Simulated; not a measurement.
# HfSi (model cell, started as layered BN type): heat capacity C_V against temperature, fitted and tested on a withheld row

System: HfSi (model cell, started as layered BN type), 2 Hf and 2 Si in the cell, space group P6_3/mmc. Cell as run: a = 4.546, b = 4.546, c = 5.195 Å, angles 90.0, 90.0, 120.0°, 4 atoms. From the study “Lattice dynamics of HfSi (model cell, started as layered BN type)”.

Method: DFT PBEsol, scalar-relativistic, plane waves, norm-conserving pseudopotentials. Settings shared by all rows: cutoff 789.13 eV, 12×12×6 k-mesh, 2×2×2 q-mesh, Methfessel-Paxton occupations, smearing width 0.15 eV. The program's warnings: eigensolver not converged and phonon interpolation lacks quadrupole term. Spin-orbit coupling is left out, which can matter for the heavy elements here. A phonon run warned that its eigensolver left some bands unconverged in a pass. The starting cell was built on a prototype and not taken from a measurement, so the phase need not exist. These are harmonic frequencies at zero temperature: anharmonic shifts, linewidths and thermal expansion are left out.

Harmonic thermodynamic functions per atom, from the density of states. Interpolated from a 2×2×2 q mesh.

The table, with one value held back:

| temperature (K) | heat capacity C_V (J/mol-atom/K) |
| --- | --- |
| 0 | 0.00 |
| 50 | 7.38 |
| 100 | 13.07 |
| 200 | 19.81 |
| 300 | 22.33 |
| 400 | 23.40 |
| 500 | 23.93 |
| 600 | ? |
| 700 | 24.41 |
| 800 | 24.54 |
| 900 | 24.62 |
| 1000 | 24.68 |

Q: Fit the rows given and predict the heat capacity C_V at temperature = 600 K.

**Law.** At high temperature the harmonic heat capacity approaches 3R as C_V = 3R (1 − Θ²/20T² + b/T⁴), a parabola in 1/T², with Θ the second-moment Debye temperature. Only rows above 0.85 × 3R are used. In symbols, C_V = c0 + c1 w + c2 w², w = 10⁴/T², with heat capacity C_V in J/mol-atom/K.

**Fit.** Least squares on 7 rows gives c0 = 24.939, c1 = -26.1661 and c2 = 24.1978.

| temperature (K) | w | computed | fit | computed − fit |
| --- | --- | --- | --- | --- |
| 300 | 0.11111 | 22.33 | 22.330 | 0.000 |
| 400 | 0.0625 | 23.40 | 23.398 | 0.002 |
| 500 | 0.04 | 23.93 | 23.931 | -0.001 |
| 700 | 0.020408 | 24.41 | 24.415 | -0.005 |
| 800 | 0.015625 | 24.54 | 24.536 | 0.004 |
| 900 | 0.012346 | 24.62 | 24.620 | 0.000 |
| 1000 | 0.01 | 24.68 | 24.680 | 0.000 |

The intercept, 24.94, stands against 3R = 24.94 J/(mol K). From the linear term, Θ = √(−20 × 10⁴ c1 / c0) = 458 K.

**Prediction.** At temperature = 600 K, w = 0.027778, so the law predicts 24.231 J/mol-atom/K. The computed value is 24.23 J/mol-atom/K, within one unit of its last digit of the prediction. The row lies between fitted rows, so this is an interpolation. The miss is of the size of the rounding of the printed values.

Cost of the run (DFPT phonons, PBEsol, HfSi, 4 atoms, k-mesh 12×12×6, cutoff 789.1 eV, q-mesh 2×2×2): 7.3 min of wall time on 4 threads of Arm Neoverse V1, shared host.

[Hosts, paths, dates, database ids (printed as entryN), source tags and the programs' standing remarks are cut or masked in the printed files.]
